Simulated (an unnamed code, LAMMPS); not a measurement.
# What went wrong? glassy 58ZnO-42GeO2 (mol %) (104 atoms)

Program: the unnamed code. The cell: 25 Zn, 18 Ge and 61 O.

Contents of input.yaml:

```yaml
crystal:
  lattice:
    - [11.25025, 0.0, 0.0]
    - [0.0, 11.25025, 0.0]
    - [0.0, 0.0, 11.25025]
  atoms:
    - { symbol: Zn, position: [0.31684, 0.05296, 0.64188] }
    - { symbol: Zn, position: [0.32734, 0.58034, 0.85488] }
    - { symbol: Zn, position: [0.91063, 0.40519, 0.86831] }
    - { symbol: Zn, position: [0.76781, 0.26641, 0.4982] }
    - { symbol: Zn, position: [0.56004, 0.7602, 0.48774] }
    - { symbol: Zn, position: [0.40907, 0.61799, 0.29459] }
    - { symbol: Zn, position: [0.56484, 0.17987, 0.98514] }
    - { symbol: Zn, position: [0.98827, 0.34128, 0.10213] }
    - { symbol: Zn, position: [0.49417, 0.10568, 0.78427] }
    - { symbol: Zn, position: [0.22592, 0.69607, 0.47287] }
    - { symbol: Zn, position: [0.79137, 0.56273, 0.99781] }
    - { symbol: Zn, position: [0.69698, 0.70072, 0.77108] }
    - { symbol: Zn, position: [0.73043, 0.30789, 0.11543] }
    - { symbol: Zn, position: [0.7106, 0.40287, 0.70091] }
    - { symbol: Zn, position: [0.44704, 0.43326, 0.08635] }
    - { symbol: Zn, position: [0.19553, 0.80488, 0.72901] }
    - { symbol: Zn, position: [0.62194, 0.04302, 0.49193] }
    - { symbol: Zn, position: [0.54066, 0.69161, 0.03718] }
    [... 80 atom lines left out ...]
    - { symbol: O, position: [0.61719, 0.71844, 0.33298] }
    - { symbol: O, position: [0.89618, 0.22904, 0.19214] }
    - { symbol: O, position: [0.40322, 0.11817, 0.94066] }
    - { symbol: O, position: [0.80362, 0.29785, 0.78912] }
    - { symbol: O, position: [0.59169, 0.79427, 0.88164] }
    - { symbol: O, position: [0.46309, 0.54817, 0.95507] }
kpoints:
  mp_grid: { grid: [1, 1, 1] }
hamiltonian:
  xc: pbe
scf:
  occupations: { method: gaussian, width: 0.025 }
  max_iter: 100
output:
  forces: true
ENCUT: 400
```

On the command line:

```
> dft run input.yaml --threads 4 --pin off --max-ram 8192MiB --backend cpu --events-out ev --progress --plain --runs-dir out
```

The program printed:

```text
Error: YAML parse error: error: line 120 column 1: unknown field `ENCUT`, expected one of crystal, accuracy, basis, kpoints, hamiltonian, magnetization, projection, total_charge, correlation, batch, efield, external_charges, scf, relax, neb, [...]
   --> <input>:120:1
    |
118 | output:
119 |   forces: true
120 | ENCUT: 400
    | ^ unknown field `ENCUT`, expected one of crystal, accuracy, basis, kpoints, hamiltonian, magnetization, projection, total_charge, correlation, batch, efield, external_charges, scf, relax, neb, saddle, md, ramp, phonons, dielectric, real_time, elastic, magnetic_configurations, gw, evaluate, workflow, output, checkpoint, execution
```

Elapsed: 0.02 s, on 4 threads of Arm Neoverse V2, shared host; peak memory 0.021 GiB.

**Question.** What is wrong with this input, and how is it mended?

A keyword of another program: ENCUT = 400.

The fix is to take the foreign keyword out.

The program refused it before any cycle.

[Logs are printed without paths, hosts, clocks, repeated set-up lines and the standing remarks that a program may print on its own settings, such as how far it seeks lower states.]

[Hosts, paths, dates, database ids (printed as entryN), source tags and the programs' standing remarks are cut or masked in the printed files.]
